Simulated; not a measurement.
## Mg3SiO (model cell, started as antiperovskite): from the cell to its phonons

The structure is cubic, space group Pm-3m (No. 221). The conventional cell has a = 4.189 Å, b = 4.189 Å, c = 4.189 Å, α = 90.00°, β = 90.00°, γ = 90.00°. Nearest to Si lie 12 Mg at 2.96 Å. O has 6 Mg at 2.09 Å nearest. Mg has 2 O at 2.09 Å and 8 Mg at 2.96 Å and 4 Si at 2.96 Å nearest. Farther neighbours and most contacts between anions are not listed.

```
Si O Mg
1.0
     4.18909    0.00000    0.00000
     0.00000    4.18909    0.00000
     0.00000    0.00000    4.18909
Si O Mg
1 1 3
Direct
  0.00000 0.00000 0.00000
  0.50000 0.50000 0.50000
  0.50000 0.50000 0.00000
  0.50000 0.00000 0.50000
  0.00000 0.50000 0.50000
```

```yaml
method: DFT PBEsol, scalar-relativistic, plane waves, PAW; PAW set soft_1
program: unnamed code
settings_of_one_run: cutoff 420 eV, 8×8×8 k-mesh, 4×4×4 q-mesh, Methfessel-Paxton occupations, smearing width 0.2 eV, PAW set soft 1
cost: 5 runs, 5 min in all on 8 threads of Arm Neoverse V2, shared host (the runs of this entry)
notes: The structure was built from a prototype and need not be the compound’s stable phase. The program’s warnings: eigensolver not converged and vibrations at or below zero. With no gap, or one that is small against the smearing, the frequencies hang on the k mesh and the smearing, most of all near Kohn anomalies. The PAW files were made for PBE and serve the other functionals too. A phonon run warned that its eigensolver left some bands unconverged in a pass. The starting cell was built on a prototype and not taken from a measurement, so the phase need not exist. These are harmonic frequencies at zero temperature: anharmonic shifts, linewidths and thermal expansion are left out.
space_group_after_relaxation_within_0p01_a: Pm-3m
volume_per_atom: 14.7 Å³
electronic_character: no gap on this mesh
highest_optical_mode_at_the_zone_centre_no_lo_to_term: 436 cm⁻¹
lowest_optical_zone_centre_mode: 172 cm⁻¹
lowest_mode_on_the_q_mesh_acoustic_modes_at_gamma_apart: -46.3 cm⁻¹
highest_frequency_on_the_path_or_at_a_solved_wavevector: 481 cm⁻¹
imaginary_modes_on_the_4x4x4_q_mesh: yes
```

Modes are clearly imaginary (beyond 10i cm⁻¹) at 3 of the 10 irreducible wavevectors, most at q = (0, -0.5, -0.5) (46.3i cm⁻¹), so this structure is not a minimum of the energy. The optical modes at Γ span 172 to 436 cm⁻¹.

[Logs are printed without paths, hosts, clocks, repeated set-up lines and the standing remarks that a program may print on its own settings, such as how far it seeks lower states.]

[Hosts, paths, dates, database ids (printed as entryN), source tags and the programs' standing remarks are cut or masked in the printed files.]
